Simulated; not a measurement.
# TlBr (model cell, started as wurtzite): phonon inputs changed, part 2 of 2

Aim: a phonon run on TlBr (model cell, started as wurtzite) at the usual settings, then tests of other inputs against it.

DFT PBEsol, scalar-relativistic, plane waves, PAW; PAW set soft_1.

So far. Step 2 (Zone-centre response): Before it was imposed, the acoustic sum rule was missed by 4.9e-5 eV/Å² and the charge sum rule by 0.0036 e. Small misses are needed for a sound result but don't prove that mesh and cutoff are converged. The lowest optical mode is real, 18.4 cm⁻¹.

The structure was built from a prototype and need not be the compound's stable phase.

## 3. The dispersion

Stability and thermal properties need the whole zone. Linear response on a 2×2×2 q mesh gives force constants as far as a supercell of that size would, and the tensors from the zone-centre run are typed in so that the long-range dipole term is interpolated apart.

input.yaml reads:

```yaml
crystal:
  lattice:
    - [5.5531364649, -3.0183e-06, 0.0]
    - [-2.7765656185, 4.8091587584, 0.0]
    - [0.0, 0.0, 6.5312739446]
  atoms:
    - { symbol: Tl, position: [0.3333333333, 0.6666666667, -0.0624969304] }
    - { symbol: Tl, position: [0.6666666667, 0.3333333333, 0.4375030696] }
    - { symbol: Br, position: [0.3333333333, 0.6666666667, 0.4374969304] }
    - { symbol: Br, position: [0.6666666667, 0.3333333333, 0.9374969304] }
kpoints:
  mp_grid: { grid: [8, 8, 6] }
hamiltonian:
  xc: pbesol
  pseudopotentials: { kind: paw, paw: { folder: soft_1 }, xc_functional: pbe }
scf:
  occupations: { method: fixed }
output:
  eigenvalues: true
phonons:
  method: dfpt
  qmesh: [2, 2, 2]
  temperatures: { t_max: 1000, t_step: 50 }
  qpath:
    path:
      - [[0.0, 0.0, 0.0], [0.5, 0.0, 0.0], [0.33333333, 0.33333333, 0.0], [0.0, 0.0, 0.0], [0.0, 0.0, 0.5], [0.5, 0.0, 0.5], [0.33333333, 0.33333333, 0.5], [0.0, 0.0, 0.5]]
      - [[0.5, 0.0, 0.5], [0.5, 0.0, 0.0]]
      - [[0.33333333, 0.33333333, 0.5], [0.33333333, 0.33333333, 0.0]]
    npoints: 10
  non_analytic_term:
    high_frequency_dielectric_tensor: [[3.6448, 0.0, 0.0], [0.0, 3.6448, 0.0], [0.0, 0.0, 4.5899]]
    born_effective_charges:
      - { species: Tl, tensor: [[1.474, 0.0, 0.0], [0.0, 1.474, 0.0], [0.0, 0.0, 2.0471]] }
      - { species: Tl, tensor: [[1.474, 0.0, 0.0], [0.0, 1.474, 0.0], [0.0, 0.0, 2.0471]] }
      - { species: Br, tensor: [[-1.474, 0.0, 0.0], [0.0, -1.474, 0.0], [0.0, 0.0, -2.0471]] }
      - { species: Br, tensor: [[-1.474, 0.0, 0.0], [0.0, -1.474, 0.0], [0.0, 0.0, -2.0471]] }
    source: "zone-centre run at this cell"
```

On the command line:

```console
$ dft run input.yaml --threads 4 --pin off --max-ram 10240MiB --backend cpu --events-out ev --progress --plain --runs-dir out
```

Numbers of over 12 decimals in the logs are rounded to 6 here.

What it wrote:

```text
[...]
Warning: phonons: the dynamical matrix that this run interpolates holds no multipole term above the dipole-dipole one, and a site of this crystal is no centre of inversion, so its interpolated transverse optical and acoustic branches and sound speeds can stay off near Gamma, and the density of states and the thermodynamics with them. What a run solves at a wave vector of phonons.qpoints, Gamma apart, where the deck admits one, is free of this, and under fd what a larger phonons.supercell samples
[...]
Crystal: 4 atoms, lattice volume = 174.424 Å³
Basis set: ecut = 420 eV, 3405 PW (Γ), exchange–correlation on 80×80×96 points (8 copies of the dense FFT grid, shifted against one another)
Bands: 24, of which v1, the nominal top of the filled ones, is band 20 counted from 1 (19 counted from 0)
Symmetry: 24 space group operations
k-points: 40 of 384
[...]
SCF iter   1: F=—  HF=-28072.066154 eV  |F-HF|=—  |Δ(HF+E_count)|=         —  Δρ=2.59e-2  dr2=2.34e0  ethr=3.10e-3  ⟨swp⟩=4.5  Hψ=3525  notcnv=0  defer=43
[...]
SCF iter  11: F=-28071.205673 eV  HF=-28071.205673 eV  |F-HF|=3.64e-12  |Δ(HF+E_count)|=  1.56e-10  Δρ=1.81e-8  dr2=5.96e-13  ethr=1.00e-12  ⟨swp⟩=8.9  Hψ=5697  notcnv=0
SCF 1 converged in 11 iterations: F = -28071.205673 eV  dr2 = 5.96e-13
[...]
NSCF: frozen V_eff on 40 k-points
[...]
DFPT response loops at q = (0, 0, 0) (fractional): preconditioner auto → none (the input reference at scf.mixing.eps_inf says where Resta's filter doesn't serve); β = 0.50; Broyden in place of MSR1
[...]
SCF converged after 11 iterations
Free energy (F): -28071.205673 eV
[...]
Internal energy: -28071.205673 eV  (E = F + TS)
E sigma→0 (E₀):  -28071.205673 eV
Fermi energy:    2.306912 eV
[...]
--- Band table (eV; the first three rows and the last of 40) ---
  k-point 0: bands = [... 16 lower, 0.2004, 0.6616, 0.7271, 0.7271, 6.3022, 6.3022, 6.8858, 6.8858]
  k-point 1: bands = [... 16 lower, 0.2396, 0.6974, 0.6974, 0.9566, 6.2661, 6.2661, 6.7705, 6.7705]
  k-point 2: bands = [... 16 lower, 0.6111, 0.6111, 0.8588, 1.4897, 6.2340, 6.2340, 6.5246, 6.5246]
  k-point 39: bands = [... 16 lower, 0.9350, 0.9350, 2.3069, 2.3069, 5.1879, 5.1879, 6.8568, 6.8568]
--- Phonons (Γ-DFPT): 4 representative perturbations + reference (Σ response iterations 12) ---
  ASR residual: 6.785e-5 → 0.000e0 eV/Å²; symmetrization residual: 4.888e-5 eV/Å²
  ASR residual per site (eV/Å²): 6.79e-5 6.79e-5 1.27e-5 1.27e-5
[...]
--- Phonons (arbitrary-q DFPT): 4 irreducible q on the 2×2×2 mesh ---
  q = [0.0000, 0.0000, 0.0000] (star 1, of the zone-centre solve; hermiticity 7.39e-5, symmetrization 5.63e-6): -0.00 0.00 0.00 18.37 18.37 30.01 54.90 58.77 72.39 72.39 76.47 76.47
  q = [0.0000, 0.0000, -0.5000] (star 1, 4 solved perturbations in 352 linear systems a pass and spin channel, the states on 136 of 384 k-point pairs; hermiticity 3.95e-5, symmetrization 1.87e-6): 14.42 14.42 14.42 14.42 50.49 50.49 75.76 75.76 75.76 75.76 93.23 93.23
[...]
sum rule: each row above includes the acoustic sum rule's correction from the zone centre's row sums; it moved no ω² by more than (0.30 cm⁻¹)²
  mesh force constants: q→R imaginary residual 2.77e-17; ASR residual 6.785e-5 → 0.000e0 eV/Å²; symmetrization residual 1.554e-15 eV/Å²
  interpolated dispersion: 94 rows × 12 modes
  density of states and harmonic sums: on the 14×14×10 q-mesh, interpolated from the force constants of a 2×2×2 supercell (with the dipole–dipole term of supplied tensors)
  largest difference from the sums on the solved wave vectors: F 3.90e-2 eV, S 7.12e-5 and C_V 3.22e-5 eV/K
  zero-point energy: 0.039950 eV/cell   skipped modes (ω ≤ 0): 3   left out of the sums: 1.28e-4 of the cell's modes: C_V's classical limit lies that fraction below 3 k_B per atom; for a crystal, a wire or a layer, F and S can be off by more, and a phonons.interpolated_qmesh denser along its periods is the remedy for the sampling
```

Run time: 3.8 min. Hardware: 4 threads of Arm Neoverse V1, shared host; peak memory 1.5 GiB; 15 min of CPU time.

Numbers from this step:

```yaml
sum_rule_residual_before_enforcement: 6.79e-5 eV/Å²
lowest_frequency_on_the_path: 0 cm⁻¹
highest_frequency_on_the_path_or_at_a_solved_wavevector: 111.5 cm⁻¹
mean_frequency: 53.7 cm⁻¹
debye_temperature_second_moment: 110 K
logarithmic_mean_frequency: 46.4 cm⁻¹
lowest_mode_on_the_q_mesh_acoustic_modes_at_gamma_apart: 5.01 cm⁻¹
zero_point_energy_per_atom: 9.99 meV
heat_capacity_at_300_k: 24.77 J/(mol atoms K)
vibrational_entropy_at_300_k: 62.49 J/(mol atoms K)
```

Frequencies (cm⁻¹) solved at each irreducible wavevector; negative means imaginary. Frequencies by wavevector, by row:

| q in reciprocal lattice units | star | mode 1 | mode 2 | mode 3 | mode 4 | mode 10 | mode 11 | mode 12 |
| --- | --- | --- | --- | --- | --- | --- | --- | --- |
| 0 0 0 | 1 | 0 | 0 | 0 | 18.4 | 72.4 | 76.5 | 76.5 |
| 0 0 -0.5 | 1 | 14.4 | 14.4 | 14.4 | 14.4 | 75.8 | 93.2 | 93.2 |
| 0 -0.5 0 | 3 | 5 | 18.5 | 19.4 | 24.3 | 66 | 79.3 | 88.3 |
| 0 -0.5 -0.5 | 3 | 16.4 | 16.4 | 36.9 | 36.9 | 73.2 | 95 | 95 |

Symmetry leaves 4 wavevectors to solve. The lowest mode among them, the acoustic zeros apart, lies at q = (0, -0.5, 0) and is real, 5.0 cm⁻¹.

## 4. Test: finite displacements in a 3×3×5 supercell

The change under test: finite displacements in a 3×3×5 supercell. Against the base run the input also has no typed dielectric and Born tensors and a cap on SCF iterations.

This step: DFT PBEsol, scalar-relativistic, plane waves, PAW.

input.yaml, the sections that differ from step 3:

```yaml
scf:
  occupations: { method: fixed }
  max_iter: 90
phonons:
  method: fd
  supercell: [3, 3, 5]
  temperatures: { t_max: 1000, t_step: 50 }
  qpath:
    path:
      - [[0.0, 0.0, 0.0], [0.5, 0.0, 0.0], [0.33333333, 0.33333333, 0.0], [0.0, 0.0, 0.0], [0.0, 0.0, 0.5], [0.5, 0.0, 0.5], [0.33333333, 0.33333333, 0.5], [0.0, 0.0, 0.5]]
      - [[0.5, 0.0, 0.5], [0.5, 0.0, 0.0]]
      - [[0.33333333, 0.33333333, 0.5], [0.33333333, 0.33333333, 0.0]]
    npoints: 10
# crystal, kpoints, hamiltonian, output: as in step 3
```

What it wrote:

```text
Error: 3 input errors — fix all and re-run
  1. invalid value for `phonons.supercell`: axis 0: the count 3 must divide kpoints.mp_grid.grid dimension 8 — the displaced supercells solve the k-mesh folded onto them, whose points must be the deck's own; the next dimension that the batch's repeats divide is 9
  2. invalid value for `phonons.supercell`: axis 1: the count 3 must divide kpoints.mp_grid.grid dimension 8 — the displaced supercells solve the k-mesh folded onto them, whose points must be the deck's own; the next dimension that the batch's repeats divide is 9
  3. invalid value for `phonons.supercell`: axis 2: the count 5 must divide kpoints.mp_grid.grid dimension 6 — the displaced supercells solve the k-mesh folded onto them, whose points must be the deck's own; the next dimension that the batch's repeats divide is 10
```

The job ended after 0.02 s (4 threads; peak memory 0.023 GiB).

The program refused the input before any cycle.

The program's message: “Error: 3 input errors — fix all and re-run
  1. invalid value for `phonons.supercell`: axis 0: the count 3 must divide kpoints.mp_grid.grid dimension 8 — the displaced supercells solve the k-mesh fold …”

The fault put into the input: a supercell that doesn't divide the k mesh.

## 5. Test: a typed displacement of 0.03 Å

The change under test: a typed displacement of 0.03 Å. A short step drowns in force noise and a long one picks up anharmonic terms. Against the base run the input also has finite displacements, to which this key belongs, in place of linear response, in the unit cell and no typed dielectric and Born tensors.

This step: DFT PBEsol, scalar-relativistic, plane waves, PAW; PAW set soft_1.

input.yaml, the sections that differ from step 4:

```yaml
scf:
  occupations: { method: fixed }
phonons:
  method: fd
  supercell: [1, 1, 1]
  amplitude: 0.03
# crystal, kpoints, hamiltonian, output: as in step 4
```

What it wrote:

```text
[...]
Crystal: 4 atoms, lattice volume = 174.424 Å³
Basis set: ecut = 420 eV, 3405 PW (Γ), exchange–correlation on 80×80×90 points (8 copies of the dense FFT grid, shifted against one another)
Bands: 24, of which v1, the nominal top of the filled ones, is band 20 counted from 1 (19 counted from 0)
Symmetry: 24 space group operations
k-points: 40 of 384
[...]
SCF iter   1: F=—  HF=-28072.064168 eV  |F-HF|=—  |Δ(HF+E_count)|=         —  Δρ=2.59e-2  dr2=2.33e0  ethr=3.10e-3  ⟨swp⟩=4.5  Hψ=3525  notcnv=0  defer=43
[...]
SCF iter   9: F=-28071.205673 eV  HF=-28071.205673 eV  |F-HF|=1.64e-9  |Δ(HF+E_count)|=   6.56e-8  Δρ=3.77e-7  dr2=3.35e-10  ethr=2.50e-12  ⟨swp⟩=8.1  Hψ=5553  notcnv=0
SCF 1 converged in 9 iterations: F = -28071.205673 eV  dr2 = 3.35e-10
[...]
Symmetry: 2 space group operations
k-points: 114 of 384 (time reversal used)
[...]
iter 1 solved again at ethr=1.12e-6 eV; its pass at ethr=3.10e-3 eV (dr2=4.48e-4 eV) is discarded
[...]
SCF iter   8: F=-28071.205226 eV  HF=-28071.205226 eV  |F-HF|=6.18e-11  |Δ(HF+E_count)|=  3.71e-10  Δρ=7.60e-8  dr2=2.15e-11  ethr=1.00e-12  ⟨swp⟩=5.0  Hψ=11043  notcnv=0
SCF 2 converged in 8 iterations: F = -28071.205226 eV  dr2 = 2.15e-11
[...]
SCF iter   5: F=-28071.205217 eV  HF=-28071.205217 eV  |F-HF|=6.18e-11  |Δ(HF+E_count)|=  5.71e-10  Δρ=1.35e-7  dr2=6.46e-11  ethr=1.00e-12  ⟨swp⟩=5.0  Hψ=11029  notcnv=0
SCF 3 converged in 5 iterations: F = -28071.205217 eV  dr2 = 6.46e-11
[...]
SCF iter   7: F=-28071.205130 eV  HF=-28071.205130 eV  |F-HF|=2.51e-10  |Δ(HF+E_count)|=   3.40e-9  Δρ=1.76e-7  dr2=9.76e-11  ethr=1.00e-12  ⟨swp⟩=5.5  Hψ=12154  notcnv=0
SCF 4 converged in 7 iterations: F = -28071.205130 eV  dr2 = 9.76e-11
[...]
SCF iter   6: F=-28071.205119 eV  HF=-28071.205119 eV  |F-HF|=7.28e-12  |Δ(HF+E_count)|=  8.00e-11  Δρ=5.53e-8  dr2=1.23e-11  ethr=1.00e-12  ⟨swp⟩=4.1  Hψ=10047  notcnv=0
SCF 5 converged in 6 iterations: F = -28071.205119 eV  dr2 = 1.23e-11
SCF converged after 9 iterations
Free energy (F): -28071.205673 eV
[...]
Internal energy: -28071.205673 eV  (E = F + TS)
E sigma→0 (E₀):  -28071.205673 eV
Fermi energy:    2.306912 eV
[...]
--- Band table (eV; the first three rows and the last of 40) ---
  k-point 0: bands = [... 16 lower, 0.2004, 0.6616, 0.7271, 0.7271, 6.3022, 6.3022, 6.8858, 6.8858]
  k-point 1: bands = [... 16 lower, 0.2396, 0.6974, 0.6974, 0.9566, 6.2661, 6.2661, 6.7705, 6.7705]
  k-point 2: bands = [... 16 lower, 0.6111, 0.6111, 0.8588, 1.4897, 6.2340, 6.2340, 6.5246, 6.5246]
  k-point 39: bands = [... 16 lower, 0.9350, 0.9350, 2.3069, 2.3069, 5.1879, 5.1879, 6.8568, 6.8568]
--- Phonons: 4 displaced members + reference (amplitude 0.03 Å, Σ member SCF iterations 26) ---
  symmetry images taken by strict's conditions (phonons.symmetry_images: auto; settled by no image being taken that strict refuses)
  ASR residual: 2.517e-4 → 0.000e0 eV/Å²; symmetrization residual: 1.726e-4 eV/Å²
  largest component of a force at the reference: 9.3e-17 eV/Å
  ASR residual per site (eV/Å²): 7.16e-5 7.16e-5 2.52e-4 2.52e-4
[...]
```

Elapsed: 34 s, on 4 threads; peak memory 0.68 GiB.

Numbers from this step:

```
sum-rule residual before enforcement                    : 2.52e-4 eV/Å²
highest optical mode at the zone centre (no LO-TO term) : 76.49 cm⁻¹
lowest optical zone-centre mode                         : 18.36 cm⁻¹
```

Without the LO-TO term. Patterns of degenerate modes are one choice out of their space. Modes at Γ, with each element's share of the kinetic energy:

| mode | frequency (cm⁻¹) | symmetry | Tl % | Br % |
| --- | --- | --- | --- | --- |
| 1 | 0.0 | acoustic | 72 | 28 |
| 2 | 0.0 | acoustic | 72 | 28 |
| 3 | 0.0 | acoustic | 72 | 28 |
| 4 | 18.4 | E2g | 69 | 31 |
| 5 | 18.4 | E2g | 69 | 31 |
| 6 | 30.0 | B1g | 61 | 39 |
| 7 | 55.0 | B1g | 39 | 61 |
| 8 | 58.8 | A2u | 28 | 72 |
| 9 | 72.4 | E2g | 31 | 69 |
| 10 | 72.4 | E2g | 31 | 69 |
| 11 | 76.5 | E1u | 28 | 72 |
| 12 | 76.5 | E1u | 28 | 72 |

With finite displacements and a typed displacement of 0.03 Å in place of linear response, the modes at Γ move by up to 0.1 cm⁻¹.

## 6. Test: a typed displacement of 0.0005 Å

The change under test: a typed displacement of 0.0005 Å. A short step drowns in force noise and a long one picks up anharmonic terms. Against the base run the input also has finite displacements, to which this key belongs, in place of linear response, in the unit cell and no typed dielectric and Born tensors.

Changes to input.yaml since step 5:

```diff
@@ -22,2 +22,2 @@
   supercell: [1, 1, 1]
-  amplitude: 0.03
+  amplitude: 0.0005
```

What it wrote:

```text
[...]
Crystal: 4 atoms, lattice volume = 174.424 Å³
Basis set: ecut = 420 eV, 3405 PW (Γ), exchange–correlation on 80×80×90 points (8 copies of the dense FFT grid, shifted against one another)
Bands: 24, of which v1, the nominal top of the filled ones, is band 20 counted from 1 (19 counted from 0)
Symmetry: 24 space group operations
k-points: 40 of 384
[...]
SCF iter   1: F=—  HF=-28072.064168 eV  |F-HF|=—  |Δ(HF+E_count)|=         —  Δρ=2.59e-2  dr2=2.33e0  ethr=3.10e-3  ⟨swp⟩=4.5  Hψ=3525  notcnv=0  defer=43
[...]
SCF iter  11: F=-28071.205673 eV  HF=-28071.205673 eV  |F-HF|=1.46e-11  |Δ(HF+E_count)|=  1.53e-10  Δρ=1.80e-8  dr2=5.91e-13  ethr=1.00e-12  ⟨swp⟩=8.9  Hψ=5697  notcnv=0
SCF 1 converged in 11 iterations: F = -28071.205673 eV  dr2 = 5.91e-13
[...]
Symmetry: 2 space group operations
k-points: 114 of 384 (time reversal used)
[...]
SCF iter   7: F=-28071.205673 eV  HF=-28071.205673 eV  |F-HF|=1.46e-11  |Δ(HF+E_count)|=  7.28e-12  Δρ=3.63e-9  dr2=3.48e-14  ethr=1.00e-12  ⟨swp⟩=5.0  Hψ=10310  notcnv=0
SCF 2 converged in 7 iterations: F = -28071.205673 eV  dr2 = 3.48e-14
[...]
SCF iter   5: F=-28071.205673 eV  HF=-28071.205673 eV  |F-HF|=3.64e-12  |Δ(HF+E_count)|=  7.28e-12  Δρ=1.51e-9  dr2=5.87e-15  ethr=1.00e-12  ⟨swp⟩=5.0  Hψ=10306  notcnv=0
SCF 3 converged in 5 iterations: F = -28071.205673 eV  dr2 = 5.87e-15
[...]
SCF iter   7: F=-28071.205673 eV  HF=-28071.205673 eV  |F-HF|=1.46e-11  |Δ(HF+E_count)|=    0.00e0  Δρ=2.76e-9  dr2=2.82e-14  ethr=1.00e-12  ⟨swp⟩=5.0  Hψ=10257  notcnv=0
SCF 4 converged in 7 iterations: F = -28071.205673 eV  dr2 = 2.82e-14
[...]
SCF iter   5: F=-28071.205673 eV  HF=-28071.205673 eV  |F-HF|=1.09e-11  |Δ(HF+E_count)|=  3.64e-12  Δρ=1.43e-9  dr2=5.60e-15  ethr=1.00e-12  ⟨swp⟩=5.0  Hψ=10301  notcnv=0
SCF 5 converged in 5 iterations: F = -28071.205673 eV  dr2 = 5.60e-15
SCF converged after 11 iterations
Free energy (F): -28071.205673 eV
[...]
Internal energy: -28071.205673 eV  (E = F + TS)
E sigma→0 (E₀):  -28071.205673 eV
Fermi energy:    2.306912 eV
[...]
--- Band table (eV; the first three rows and the last of 40) ---
  k-point 0: bands = [... 16 lower, 0.2004, 0.6616, 0.7271, 0.7271, 6.3022, 6.3022, 6.8858, 6.8858]
  k-point 1: bands = [... 16 lower, 0.2396, 0.6974, 0.6974, 0.9566, 6.2661, 6.2661, 6.7705, 6.7705]
  k-point 2: bands = [... 16 lower, 0.6111, 0.6111, 0.8588, 1.4897, 6.2340, 6.2340, 6.5246, 6.5246]
  k-point 39: bands = [... 16 lower, 0.9350, 0.9350, 2.3069, 2.3069, 5.1879, 5.1879, 6.8568, 6.8568]
[...]
ASR residual: 1.419e-4 → 0.000e0 eV/Å²; symmetrization residual: 3.952e-5 eV/Å²
  largest component of a force at the reference: 1.9e-16 eV/Å
  ASR residual per site (eV/Å²): 1.42e-4 1.42e-4 7.05e-5 7.05e-5
[...]
```

It took 34 s on 4 threads; peak memory 0.64 GiB; 2.2 min of CPU time.

This step gave:

* sum-rule residual before enforcement: 1.42e-4 eV/Å²
* highest optical mode at the zone centre (no LO-TO term): 76.47 cm⁻¹
* lowest optical zone-centre mode: 18.38 cm⁻¹

Without the LO-TO term. Patterns of degenerate modes are one choice out of their space. Modes at Γ, with each element's share of the kinetic energy:

| mode | frequency (cm⁻¹) | symmetry | Tl % | Br % |
| --- | --- | --- | --- | --- |
| 1 | 0.0 | acoustic | 72 | 28 |
| 2 | 0.0 | acoustic | 72 | 28 |
| 3 | 0.0 | acoustic | 72 | 28 |
| 4 | 18.4 | E2g | 69 | 31 |
| 5 | 18.4 | E2g | 69 | 31 |
| 6 | 30.0 | B1g | 61 | 39 |
| 7 | 54.9 | B1g | 39 | 61 |
| 8 | 58.8 | A2u | 28 | 72 |
| 9 | 72.4 | E2g | 31 | 69 |
| 10 | 72.4 | E2g | 31 | 69 |
| 11 | 76.5 | E1u | 28 | 72 |
| 12 | 76.5 | E1u | 28 | 72 |

With finite displacements and a typed displacement of 0.0005 Å in place of linear response, the modes at Γ move by less than 0.1 cm⁻¹.

## 7. Outcome

```yaml
highest_optical_mode_at_the_zone_centre_no_lo_to_term_base: 76.5 cm⁻¹
lowest_optical_zone_centre_mode_base: 18.4 cm⁻¹
highest_optical_mode_at_the_zone_centre_no_lo_to_term_a_typed_displacement_of_0p03_a: 76.5 cm⁻¹
lowest_optical_zone_centre_mode_a_typed_displacement_of_0p03_a: 18.4 cm⁻¹
highest_optical_mode_at_the_zone_centre_no_lo_to_term_a_typed_displacement_of_0p0005_a: 76.5 cm⁻¹
lowest_optical_zone_centre_mode_a_typed_displacement_of_0p0005_a: 18.4 cm⁻¹
```

What this shows: With finite displacements in a 3×3×5 supercell the run was refused at the start: a supercell that doesn't divide the k mesh. With finite displacements and a typed displacement of 0.03 Å in place of linear response, the modes at Γ move by up to 0.1 cm⁻¹. With finite displacements and a typed displacement of 0.0005 Å in place of linear response, the modes at Γ move by less than 0.1 cm⁻¹. The relaxed cell left the space group of the starting entry, even within 0.1 Å, so it may not be the phase that the entry, or a measurement on it, describes. The program warns that the interpolation holds no quadrupole term, so branches close to Γ can be off in this crystal. Spin-orbit coupling is left out, which can matter for the heavy elements here. The PAW files were made for PBE and serve the other functionals too. The starting cell was built on a prototype and not taken from a measurement, so the phase need not exist. These are harmonic frequencies at zero temperature: anharmonic shifts, linewidths and thermal expansion are left out.

[Logs are printed without paths, hosts, clocks, repeated set-up lines and the standing remarks that a program may print on its own settings, such as how far it seeks lower states.]

[Hosts, paths, dates, database ids (printed as entryN), source tags and the programs' standing remarks are cut or masked in the printed files.]
